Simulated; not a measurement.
## Cr2CS2 MXene monolayer in a perpendicular field

What dipole does a perpendicular field induce in the Cr2CS2 MXene monolayer? A positive field points along +c.

Program: an electronic-structure code. Level of theory: plane-wave DFT, PBE-D3(BJ), built-in PAW (set soft_1); PAW set soft_1. Results are calculated unless marked as measured.

## 1. The starting structure

The cell holds 5 atoms: 2 S, 2 Cr and 1 C. Its edges and angles: a = 2.836 Å, b = 2.836 Å, c = 41.971 Å, α = 90.0°, β = 90.0°, γ = 120.0°. Vacuum lies along c.

## 2. Relaxation

The starting cell is a guess, so the in-plane lattice and the atoms are relaxed first, with the slab cut off from its images along the normal.

File input.yaml:

```yaml
crystal:
  lattice:
    - [2.835976, 0.0, 0.0]
    - [-1.417988, 2.4560272605, 0.0]
    - [0.0, 0.0, 41.9713777367]
  atoms:
    - { symbol: S, position: [0.3333333333, 0.6666666667, 0.4348201318] }
    - { symbol: Cr, position: [0.6666666667, 0.3333333333, 0.4733389602], spin: 2.0 }
    - { symbol: C, position: [0.0, 0.0, 0.5] }
    - { symbol: Cr, position: [0.3333333333, 0.6666666667, 0.5266610398], spin: 2.0 }
    - { symbol: S, position: [0.6666666667, 0.3333333333, 0.5651798682] }
  periodic: [true, true, false]
magnetization:
  spin_polarized: true
kpoints:
  mp_grid: { grid: [12, 12, 1] }
hamiltonian:
  xc: pbe
  dispersion: d3bj
  pseudopotentials: { kind: paw, paw: { folder: soft_1 } }
scf:
  occupations: { method: fermi_dirac, width: 0.05 }
  convergence: { dr2_threshold: 1.0e-09 }
relax:
  f_tol: 0.004
  max_steps: 90
  cell: {}
output:
  write_potential: true
  write_density: true
  volumetric_format: npy
```

On the command line:

```sh
$ dft run input.yaml --threads 2 --pin off --max-ram 3072MiB --backend cpu --events-out ev --progress --plain --runs-dir out
```

Numbers of over 12 decimals in the logs are rounded to 6 here.

The log of the run:

```text
Warning: relax.cell: scf.convergence.dr2_threshold = 1e-9 eV is looser than the 2.08887294505e-10 eV advised for a relaxation that steers and ends on the stress (1e-10 eV for each atom of the cell: 5, times the square of relax.cell.stress_2d_tol = 0.05 N/m over 15.5 Å (the atoms' height at the walk's start and 5 Å past either face), 3.232e-2 GPa, over a crystal's default 0.05). What an SCF threshold leaves in a stress goes as its square root, and in the free energy as the threshold itself, and one threshold admits the most on a small cell: [figures from the program's tests cut] Set scf.convergence.dr2_threshold to 2.08887294505e-10 eV or tighter. [rest of the remark cut]
Engine: dft, aarch64-unknown-linux-gnu
Pseudopotentials: kind: paw
Pseudopotential: S, paw, valence charge 6, recommended cutoff 420 eV (normal), soft_1/S.paw
Pseudopotential: Cr, paw, valence charge 14, recommended cutoff 420 eV (normal), soft_1/Cr.paw
Pseudopotential: C, paw, valence charge 4, recommended cutoff 420 eV (normal), soft_1/C.paw
Functional definition: PBE
  parameter kappa = 0.804
  parameter beta = 0.066725
  exchange = pbe_x(kappa = kappa, mu = beta*pi^2/3)
  correlation = pbe_c(beta = beta)
Crystal: 5 atoms, lattice volume = 292.340 Å³
Basis set: ecut = 420 eV, 5757 PW (Γ), exchange–correlation on 40×40×576 points (8 copies of the dense FFT grid, shifted against one another)
Bands: 29, of which v1, the nominal top of the filled ones, is band 22 counted from 1 (21 counted from 0)
Symmetry: 12 space group operations
Space group: P-3m1 (ITA 164), of the structure as read, at distance tolerance 6.6e-5 Å
Magnetic group: BNS 164.85 (UNI 1315), of the structure as read, at distance tolerance 6.6e-5 Å
k-points: 19 of 144
Non-local potential: S, projectors of the file, l = 0: 2, l = 1: 2, l = 2: 1
Non-local potential: Cr, projectors of the file, l = 0: 3, l = 1: 2, l = 2: 3, l = 3: 1
Non-local potential: C, projectors of the file, l = 0: 2, l = 1: 2, l = 2: 1
PAW form: soft (Blöchl's): semilocal exchange-correlation on the pseudo side does not see the compensation charge
PAW one-centre angular grid: S, 110 points (default); XC on 64 Gauss nodes
PAW one-centre angular grid: Cr, 590 points (default); XC on 64 Gauss nodes
PAW one-centre angular grid: C, 110 points (default); XC on 64 Gauss nodes
Initial density: superposition of atomic densities (neutral atoms: chi_scale 0, normalization atom)
Starting moments: Σ|m| = 4 μB on 2 of 5 sites
Initial wavefunctions: pseudopotential atomic-orbital guess
Functional: x = pbe(κ = 0.804, μ = 0.219515), c = pbe(β = 0.066725)
SCF iter   1: F=—  HF=-8820.968422 eV  |F-HF|=—  |Δ(HF+E_count)|=         —  Δρ=5.88e-2 (↑5.88e-2 ↓3.94e-2)  dr2=3.11e1  dr2_m=6.72e-1  M=2.093 μB ∫|m|=2.737 μB  β_m=0.30  ethr=3.10e-3  ⟨swp⟩=19.4  Hψ=10599  notcnv=0
Mixer restart at iter 1: flushing history
preconditioner: auto → LDOS  [metal: Δε(μ)=0.027 eV  Ē_g=8.879 eV  σ=0.050 eV  W_gap=0.14  n_scr=26 (ndim 8)  ℏωp=11.5 eV  f_vac=0.775  D(μ)=2.68/eV (n_scr^D=16)]
spin=Collinear: LDOS preconditioning applied to the charge; magnetization (m = ρ↑ − ρ↓) channel mixes plain (no charge-response kernel on spin).
SCF iter   2: F=—  HF=-8815.371593 eV  |F-HF|=—  |Δ(HF+E_count)|=    5.60e0  Δρ=3.13e-2 (↑3.13e-2 ↓2.38e-2)  dr2=1.04e1  dr2_m=2.28e-1  M=2.090 μB ∫|m|=2.821 μB  β_m=0.47  ethr=3.10e-3  ⟨swp⟩=4.5  Hψ=3021  notcnv=0  defer=33
SCF iter   3: F=—  HF=-8813.064288 eV  |F-HF|=—  |Δ(HF+E_count)|=    2.31e0  Δρ=5.41e-3 (↑5.41e-3 ↓5.24e-3)  dr2=1.13e-1  dr2_m=3.01e-2  M=1.971 μB ∫|m|=2.689 μB  β_m=0.52  ethr=3.10e-3  ⟨swp⟩=5.1  Hψ=3557  notcnv=0  defer=33
SCF iter   4: F=—  HF=-8813.168961 eV  |F-HF|=—  |Δ(HF+E_count)|=         —  Δρ=9.80e-3 (↑9.80e-3 ↓8.38e-3)  dr2=1.91e-2  dr2_m=2.14e-1  M=1.502 μB ∫|m|=1.988 μB  β_m=0.52  ethr=2.56e-4  ⟨swp⟩=4.0  Hψ=3051  notcnv=0  defer=30
SCF iter   5: F=—  HF=-8813.180213 eV  |F-HF|=—  |Δ(HF+E_count)|=   1.13e-2  Δρ=6.50e-3 (↑6.50e-3 ↓5.31e-3)  dr2=6.69e-3  dr2_m=9.17e-2  M=1.410 μB ∫|m|=1.833 μB  β_m=0.76  ethr=4.35e-5  ⟨swp⟩=2.9  Hψ=2154  notcnv=0  defer=30
SCF iter   6: F=—  HF=-8813.177446 eV  |F-HF|=—  |Δ(HF+E_count)|=   2.77e-3  Δρ=1.23e-3 (↑4.25e-4 ↓1.23e-3)  dr2=2.84e-3  dr2_m=1.68e-3  M=1.234 μB ∫|m|=1.531 μB  β_m=0.87  ethr=1.52e-5  ⟨swp⟩=3.6  Hψ=2891  notcnv=0  defer=30
SCF iter   7: F=—  HF=-8813.179561 eV  |F-HF|=—  |Δ(HF+E_count)|=   2.11e-3  Δρ=3.57e-4 (↑3.57e-4 ↓3.00e-4)  dr2=3.99e-4  dr2_m=2.48e-4  M=1.181 μB ∫|m|=1.447 μB  β_m=0.88  ethr=6.45e-6  ⟨swp⟩=4.9  Hψ=2701  notcnv=0  defer=14
SCF iter   8: F=—  HF=-8813.179634 eV  |F-HF|=—  |Δ(HF+E_count)|=   7.30e-5  Δρ=9.33e-5 (↑7.26e-5 ↓9.33e-5)  dr2=4.34e-5  dr2_m=1.23e-5  M=1.174 μB ∫|m|=1.435 μB  β_m=0.94  ethr=9.07e-7  ⟨swp⟩=3.4  Hψ=2223  notcnv=0  defer=14
SCF iter   9: F=—  HF=-8813.179680 eV  |F-HF|=—  |Δ(HF+E_count)|=   4.63e-5  Δρ=2.53e-5 (↑2.53e-5 ↓1.88e-5)  dr2=6.25e-6  dr2_m=2.34e-7  M=1.170 μB ∫|m|=1.430 μB  β_m=0.97  ethr=9.86e-8  ⟨swp⟩=3.4  Hψ=2504  notcnv=0  defer=14
SCF iter  10: F=—  HF=-8813.179683 eV  |F-HF|=—  |Δ(HF+E_count)|=   2.97e-6  Δρ=8.06e-6 (↑8.06e-6 ↓5.77e-6)  dr2=3.89e-7  dr2_m=6.18e-8  M=1.170 μB ∫|m|=1.429 μB  β_m=0.88  ethr=1.42e-8  ⟨swp⟩=3.6  Hψ=2536  notcnv=0  defer=14
SCF iter  11: F=—  HF=-8813.179683 eV  |F-HF|=—  |Δ(HF+E_count)|=   2.80e-8  Δρ=2.09e-6 (↑2.09e-6 ↓1.82e-6)  dr2=1.65e-8  dr2_m=5.93e-9  M=1.170 μB ∫|m|=1.429 μB  β_m=0.88  ethr=8.84e-10  ⟨swp⟩=3.7  Hψ=2611  notcnv=0  defer=14
SCF iter  12: F=—  HF=-8813.179683 eV  |F-HF|=—  |Δ(HF+E_count)|=   5.03e-9  Δρ=7.09e-7 (↑5.76e-7 ↓7.09e-7)  dr2=4.96e-9  dr2_m=2.98e-10  M=1.170 μB ∫|m|=1.429 μB  β_m=0.81  ethr=3.75e-11  ⟨swp⟩=3.5  Hψ=2625  notcnv=0  defer=14
SCF iter  13: F=—  HF=-8813.179683 eV  |F-HF|=—  |Δ(HF+E_count)|=  6.46e-10  Δρ=2.25e-7 (↑1.04e-7 ↓2.25e-7)  dr2=1.06e-10  dr2_m=5.05e-11  M=1.170 μB ∫|m|=1.429 μB  β_m=0.90  ethr=1.13e-11  ⟨swp⟩=3.7  Hψ=2652  notcnv=0  defer=14
SCF iter  14: F=-8813.179683 eV  HF=-8813.179683 eV  |F-HF|=2.62e-10  |Δ(HF+E_count)|=   4.99e-9  Δρ=3.77e-8 (↑2.93e-8 ↓3.77e-8)  dr2=5.88e-12  dr2_m=1.57e-12  M=1.170 μB ∫|m|=1.429 μB  ethr=1.00e-12  ⟨swp⟩=8.1  Hψ=8190  notcnv=0
SCF 1 converged in 14 iterations: F = -8813.179683 eV  dr2 = 5.88e-12
  greatest PAW one-centre occupation: 1.000 electrons in one spin orbital (limit 2), on the Cr atom at site 3 (counted from 0), in its partial waves of l = 0
[...]
iter 1 solved again at ethr=2.48e-7 eV; its pass at ethr=3.10e-3 eV (dr2=1.09e-4 eV) is discarded
SCF iter   1: F=—  HF=-8813.528825 eV  |F-HF|=—  |Δ(HF+E_count)|=         —  Δρ=3.03e-5 (↑3.03e-5 ↓2.46e-5)  dr2=2.40e-7  dr2_m=2.69e-8  M=1.544 μB ∫|m|=1.953 μB  β_m=0.65  ethr=2.48e-7  ⟨swp⟩=6.5  Hψ=14581  notcnv=0
preconditioner: auto → LDOS  [metal: Δε(μ)=0.035 eV  Ē_g=7.222 eV  σ=0.050 eV  W_gap=0.17  n_scr=22 (ndim 8)  ℏωp=10.8 eV  f_vac=0.787  D(μ)=3.96/eV (n_scr^D=18)]
spin=Collinear: LDOS preconditioning applied to the charge; magnetization (m = ρ↑ − ρ↓) channel mixes plain (no charge-response kernel on spin).
SCF iter   2: F=—  HF=-8813.530038 eV  |F-HF|=—  |Δ(HF+E_count)|=   1.21e-3  Δρ=1.06e-5 (↑1.06e-5 ↓8.64e-6)  dr2=4.49e-8  dr2_m=3.05e-9  M=1.544 μB ∫|m|=1.953 μB  β_m=0.61  ethr=5.46e-10  ⟨swp⟩=4.6  Hψ=3470  notcnv=0
SCF iter   3: F=—  HF=-8813.530386 eV  |F-HF|=—  |Δ(HF+E_count)|=   3.48e-4  Δρ=1.92e-6 (↑1.92e-6 ↓1.44e-6)  dr2=1.18e-8  dr2_m=4.40e-10  M=1.544 μB ∫|m|=1.953 μB  β_m=0.53  ethr=1.02e-10  ⟨swp⟩=4.6  Hψ=2987  notcnv=0
SCF iter   4: F=—  HF=-8813.530412 eV  |F-HF|=—  |Δ(HF+E_count)|=   2.67e-5  Δρ=2.30e-7 (↑2.30e-7 ↓1.65e-7)  dr2=4.54e-10  dr2_m=1.47e-11  M=1.544 μB ∫|m|=1.953 μB  β_m=0.60  ethr=2.69e-11  ⟨swp⟩=3.8  Hψ=2338  notcnv=0
iter 5 met the thresholds in force, and the SCF goes on: an eigenvalue changes by 0.39 meV, over its tolerance of 0.06 meV (output.eigenvalues, Limitations)
SCF iter   5: F=-8813.530413 eV  HF=-8813.530413 eV  |F-HF|=1.31e-8  |Δ(HF+E_count)|=   9.13e-7  Δρ=1.63e-7 (↑1.63e-7 ↓1.20e-7)  dr2=4.36e-10  dr2_m=2.33e-12  M=1.544 μB ∫|m|=1.953 μB  β_m=0.70  ethr=1.03e-12  ⟨swp⟩=13.1  Hψ=9580  notcnv=0
iter 6 met the thresholds in force, and the SCF goes on: an eigenvalue changes by 0.45 meV, over its tolerance of 0.05 meV (output.eigenvalues, Limitations)
SCF iter   6: F=-8813.530413 eV  HF=-8813.530413 eV  |F-HF|=2.80e-8  |Δ(HF+E_count)|=   1.43e-8  Δρ=1.96e-8 (↑1.96e-8 ↓1.75e-8)  dr2=2.09e-12  dr2_m=1.11e-13  M=1.544 μB ∫|m|=1.953 μB  β_m=1.00  ethr=1.00e-12  ⟨swp⟩=8.5  Hψ=6788  notcnv=0
Mixer restart at iter 6: flushing history
SCF iter   7: F=-8813.530413 eV  HF=-8813.530413 eV  |F-HF|=9.11e-10  |Δ(HF+E_count)|=   2.80e-8  Δρ=1.99e-7 (↑1.99e-7 ↓1.24e-7)  dr2=1.05e-9  dr2_m=5.24e-12  M=1.544 μB ∫|m|=1.953 μB  β_m=1.00  ethr=1.00e-12  ⟨swp⟩=2.0  Hψ=1308  notcnv=0  κ⁻¹=1.0e0(r=1)
SCF iter   8: F=-8813.530413 eV  HF=-8813.530413 eV  |F-HF|=1.76e-10  |Δ(HF+E_count)|=  2.00e-11  Δρ=5.10e-8 (↑5.10e-8 ↓3.50e-8)  dr2=3.79e-11  dr2_m=2.76e-13  M=1.544 μB ∫|m|=1.953 μB  ethr=1.00e-12  ⟨swp⟩=9.1  Hψ=6578  notcnv=0
SCF 9 converged in 8 iterations: F = -8813.530413 eV  dr2 = 3.79e-11
relax step   9: F+E_penalty+E_count = -8813.53041313 eV  Δ(F+E_penalty+E_count) = -6.947e-5 eV  max|allowed force component| = 8.789e-4 eV/Å  Δτ_max = 0.0000 Å  P = +0.027 N/m  Ω = 329.132 Å³  fix = [c, alpha, beta]  reactions: c +0.000 N/m  stress off target by 2.74e-2 N/m on what of the cell is left free  SCF on the basis re-selected at this cell (its energy is not comparable with the rows above)  (8 SCF iters)
basis re-selected at this cell: Δ(F+E_penalty+E_count) = -6.947e-5 eV, ΔP = -0.000 N/m vs the last step (what re-selecting the basis moved, of the pressure what is left beyond the Pulay correction that the steps carried, after the strain that the cell walked since its last selection, with what the two solves' SCF thresholds leave and, on support functions, any second-order correction that the steps lacked; it is no m [...]
WARN: The output density's exchange-correlation potential varies sharply where the density is thin. Do not read a vacuum level from v_tot or v_xc, or from such a field of the output density. On a cell that repeats whose density bears no net charge and no dipole along the vacuum's axis use v_es (v_loc + v_h of the components); under efield.dipole_correction with no amplitude use v_es + v_field, which holds any externa [...]
an SCF from antiferromagnetic starting moments (0.00, -2.00, 0.00, 2.00, 0.00 Bohr magnetons, atom by atom) was not made, so that it is not known whether that order lies lower: the deck asks for what bars it, or types moments that do (magnetization.spin_polarized, in the input reference, names some of the keys), or the run goes by scf.lower_state_search: light, the default, which as a rule tries one only behind a clo [...]
SCF converged after 8 iterations
an eigenvalue changed by more than its tolerance at an iteration that met the thresholds in force, so the SCF went on 2 times, its first undamped step at iteration 6: the last check found none over its tolerance
Magnetization: 1.5444 μB (22.7722 up, 21.2278 down)
Absolute magnetization: 1.9528 μB (∫|ρ↑−ρ↓|, with the PAW one-centre terms)
Spin contamination: 0.0428 ħ² per cell (⟨S²⟩ above its minimum at these occupations)
Per-site moments (μB) at R_I (Å): [(-0.044766, 0.958643), (0.746809, 0.831961), (-0.073290, 0.831961), (0.746809, 0.831961), (-0.044766, 0.958643)]
Free energy (F): -8813.530413 eV
Harris-Foulkes:  -8813.530413 eV  (|F-HF|=1.76e-10)
Internal energy: -8813.499093 eV  (E = F + TS)
E sigma→0 (E₀):  -8813.514753 eV
Entropy (-TS):   -0.031320 eV (-6.264 meV/atom)
Fermi energy:    -5.367130 eV
--- Per-component energies (eV) ---
  E_band       = -1197.882397
  E_kinetic    = 905.828819
  E_local      = -195550.063006  (includes V_loc(G=0)·N_el)
  E_nonlocal   = 176.565429
  E_hartree    = 97177.586050
  E_xc         = -458.298366
  E_vxc        = -520.810976  (∫ρ·V_xc dr)
  E_paw        = -3753.234524  (= ΣΔE_a)
  E_vpaw       = -564.577760  (= ΣTr[D̂ρ^β])
  E_aug_tail   = 0.001830  (compensation charges beyond the density's cutoff)
  E_ewald      = 92689.621492
  E_disp       = -1.506817  (pairwise vdW)
  E_smearing   = -0.031320  (= −TS)
  E_closure    = -0.000000  (closes the sum)
  Σ components = -8813.530413   (vs F -8813.530413, Δ=0.00e0)
--- Forces (eV/Å), atoms counted from 1 ---
  atom   1  S     -0.00000000    -0.00000000    -0.00053439
  atom   2  Cr    -0.00000000    -0.00000000    -0.00087890
  atom   3  C      0.00000000    -0.00000000     0.00000000
  atom   4  Cr     0.00000000     0.00000000     0.00087890
  atom   5  S      0.00000000     0.00000000     0.00053439
  max |Σ_I F_I| component: 1.85e-17 eV/Å
--- 2D stress c σ (N/m, compression-positive) ---
        0.027409       0.000000      -0.000000
       -0.000000       0.027409      -0.000000
       -0.000000      -0.000000       0.000000
  P = ½ c Tr σ = 0.0274 N/m
--- Band table (eV; the first three rows and the last of 38) ---
  k-point 0 ↑: bands = [... 18 lower, -7.0589, -7.0589, -6.5837, -5.6038, -5.6038, -4.3222, -4.3222, -3.4459, ... 3 higher]
  k-point 1 ↑: bands = [... 18 lower, -7.2094, -7.1056, -6.6589, -5.6367, -5.5820, -4.5925, -4.2505, -3.4491, ... 3 higher]
  k-point 2 ↑: bands = [... 18 lower, -7.3252, -7.2600, -6.9191, -5.7707, -5.5993, -4.8565, -4.1692, -4.0915, ... 3 higher]
  k-point 18 ↓: bands = [... 18 lower, -8.6163, -8.6163, -5.2129, -4.9671, -4.9671, -4.0322, -4.0322, -3.8490, ... 3 higher]
  the weakly bound empty levels are not read free of the cell's end (no_gap_told)
--- Relaxed structure (7 steps of the walk, 7 accepted, 2 SCFs on fresh bases) ---
  F+E_penalty+E_count = -8813.53041313 eV   max|allowed force component| = 8.789e-4 eV/Å   (the final SCF, on the basis selected at the relaxed cell)
  cell:  # Å, volume = 329.1315 Å³
    - [3.009143, 0.0, 0]
    - [-1.504571, 2.605994, 0]
    - [0, 0, 41.9713777367]
  atoms:
    - { symbol: S, position: [0.333333, 0.666667, 0.438815] }
    - { symbol: Cr, position: [0.666667, 0.333333, 0.475592] }
    - { symbol: C, position: [0, 0, 0.5] }
    - { symbol: Cr, position: [0.333333, 0.666667, 0.524408] }
    - { symbol: S, position: [0.666667, 0.333333, 0.561185] }
```

Run time: 1.9 min. Hardware: 2 threads of Arm Neoverse V2, shared host; peak memory 0.78 GiB.

The steps of the relaxation:

| step | energy less that of the first step (eV) | largest force component (eV/Å) | volume (Å³) |
| --- | --- | --- | --- |
| 1 | 0.0000 | 0.0862 | 292.34 |
| 2 | -0.2582 | 0.1860 | 310.74 |
| 3 | -0.3367 | 0.1006 | 331.00 |
| 4 | -0.3408 | 0.0807 | 328.32 |
| 5 | -0.3413 | 0.0133 | 328.48 |
| 6 | -0.3413 | 0.0003 | 328.56 |
| 7* | -0.3506 | 0.0013 | 328.56 |
| 8 | -0.3507 | 0.0009 | 329.13 |
| 9* | -0.3507 | 0.0009 | 329.13 |

Relaxation steps marked * repeat the geometry before them on a plane-wave basis chosen anew for their cell, so energy and pressure can jump there.

The run keeps the 12 symmetry operations that it works with, so distortions that break them were not tested.

| cell as run | before | after | change |
| --- | --- | --- | --- |
| a (Å) | 2.836 | 3.009 | +6.1 % |
| b (Å) | 2.836 | 3.009 | +6.1 % |

The atoms that moved most (Å, along periodic axes as changes of fractional coordinates times the final cell, across vacuum about the mean position):

| atom | dx | dy | dz | length |
| --- | --- | --- | --- | --- |
| S1 | 0.000 | 0.000 | 0.168 | 0.168 |
| S5 | 0.000 | 0.000 | -0.168 | 0.168 |
| Cr2 | 0.000 | 0.000 | 0.095 | 0.095 |
| Cr4 | 0.000 | 0.000 | -0.095 | 0.095 |

The relaxed structure:

```xyz
5
Lattice="3.0091 0.0000 0.0000 -1.5046 2.6060 0.0000 0.0000 0.0000 41.9714" Properties=species:S:1:pos:R:3
S     0.0000    1.7373   18.4177
Cr    1.5046    0.8687   19.9612
C     0.0000    0.0000   20.9857
Cr    0.0000    1.7373   22.0101
S     1.5046    0.8687   23.5537
```

Numbers from this step:

| Item | Value |
| --- | --- |
| energy at zero smearing | -8813.5148 eV |
| total moment | 1.544 μB |
| site moments | -0.04477, 0.7468, -0.07329, 0.7468, -0.04477 μB |

Site moment by atom:

| atom | site moment (μB) |
| --- | --- |
| S1 | -0.045 |
| Cr2 | 0.747 |
| C3 | -0.073 |
| Cr4 | 0.747 |
| S5 | -0.045 |

The lattice constant a goes from 2.836 to 3.009 Å.

(Part 1 of 2 ends here.)

[Logs are printed without paths, hosts, clocks, repeated set-up lines and the standing remarks that a program may print on its own settings, such as how far it seeks lower states.]

[Hosts, paths, dates, database ids (printed as entryN), source tags and the programs' standing remarks are cut or masked in the printed files.]

[Maps of the electrostatic potential energy from the program leave out the sawtooth potential of an applied field or a dipole correction, so their vacuum need not be flat; planar profiles and work functions include it.]
